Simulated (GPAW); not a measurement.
Records of electronic-structure calculations.

```
! title: The basis that the transmission of a Au chain with a Cl atom bridging one bond needs
! method: GPAW LCAO, PAW setups; Landauer transmission from Green's functions with principal layers (ASE), zero bias (and 1 further level or step)
! program: GPAW 26.7.0
! settings of one run: DZP basis, PBE, grid spacing 0.2 Å, smearing width 0.1 eV, energies (-2, 2, 0.05) eV, broadening 0.0001 eV, 1×1×3 SCF mesh, 15 k-points along the leads, period 7.8 Å, temperature 77 K, bias (0.1, 0.2, 0.5, 1, 1.5, 2) V
! cost: 6 runs, 2.9 min in all on 1 thread of Arm Neoverse V1, shared host (the runs of this entry)
! notes: A change of numerical settings alone (smearing 0.05, potential alignment off) gives 0.172 G₀, so the conductance is not converged in them and the ranking of the bases holds for these settings only. The geometry was built from estimated bond lengths and not relaxed, so the numbers describe this model structure. The run had no spin polarisation, so a magnetic state, which chains and small molecules with open shells often have, wasn’t tested. Spin-orbit coupling is left out, which matters for the heavy atoms here. The currents use the zero-bias T(E) throughout, which holds only while the bias is small against the distance to the nearest feature.
! conductance: 0.0992 G₀
! transmission at the Fermi level, mean of the spins: 0.0986
! thermopower: 14.7 μV/K
CELL_PARAMETERS angstrom
9.00000 0.00000 0.00000
0.00000 9.00000 0.00000
0.00000 0.00000 26.20000
ATOMIC_POSITIONS crystal
Au 0.50000 0.50000 0.04962
Au 0.50000 0.50000 0.14885
Au 0.50000 0.50000 0.24809
Au 0.50000 0.50000 0.34733
Au 0.50000 0.50000 0.44656
Cl 0.69060 0.50000 0.50000
Au 0.50000 0.50000 0.55344
Au 0.50000 0.50000 0.65267
Au 0.50000 0.50000 0.75191
Au 0.50000 0.50000 0.85115
Au 0.50000 0.50000 0.95038
```

```
! title: A Si chain with a Se atom on top of one atom: transmission at several levels
! method: GPAW LCAO, PAW setups; Landauer transmission from Green's functions with principal layers (ASE), zero bias (and 1 further level or step)
! program: GPAW 26.7.0
! settings of one run: DZP basis, PBE, grid spacing 0.2 Å, smearing width 0.1 eV, energies (-3, 3, 0.075) eV, broadening 0.0001 eV, 1×1×3 SCF mesh, 17 k-points along the leads, period 6.6 Å, temperature 300 K, bias (0.1, 0.2, 0.5, 1, 1.5, 2) V
! cost: 6 runs, 2.4 min in all on 1 thread of Arm Neoverse V1, shared host (the runs of this entry)
! notes: The geometry was built from estimated bond lengths and not relaxed, so the numbers describe this model structure. The currents use the zero-bias T(E) throughout, which holds only while the bias is small against the distance to the nearest feature.
! conductance: 1.38 G₀
! transmission at the Fermi level, mean of the spins: 1.38
! thermopower: -3.90 μV/K
CELL_PARAMETERS angstrom
9.00000 0.00000 0.00000
0.00000 9.00000 0.00000
0.00000 0.00000 24.20000
ATOMIC_POSITIONS crystal
Si 0.50000 0.50000 0.04545
Si 0.50000 0.50000 0.13636
Si 0.50000 0.50000 0.22727
Si 0.50000 0.50000 0.31818
Si 0.50000 0.50000 0.40909
Si 0.50000 0.50000 0.50000
Se 0.73239 0.50000 0.50000
Si 0.50000 0.50000 0.59091
Si 0.50000 0.50000 0.68182
Si 0.50000 0.50000 0.77273
Si 0.50000 0.50000 0.86364
Si 0.50000 0.50000 0.95455
```

[Logs are printed without paths, hosts, clocks, repeated set-up lines and the standing remarks that a program may print on its own settings, such as how far it seeks lower states.]

[Hosts, paths, dates, database ids (printed as entryN), source tags and the programs' standing remarks are cut or masked in the printed files.]
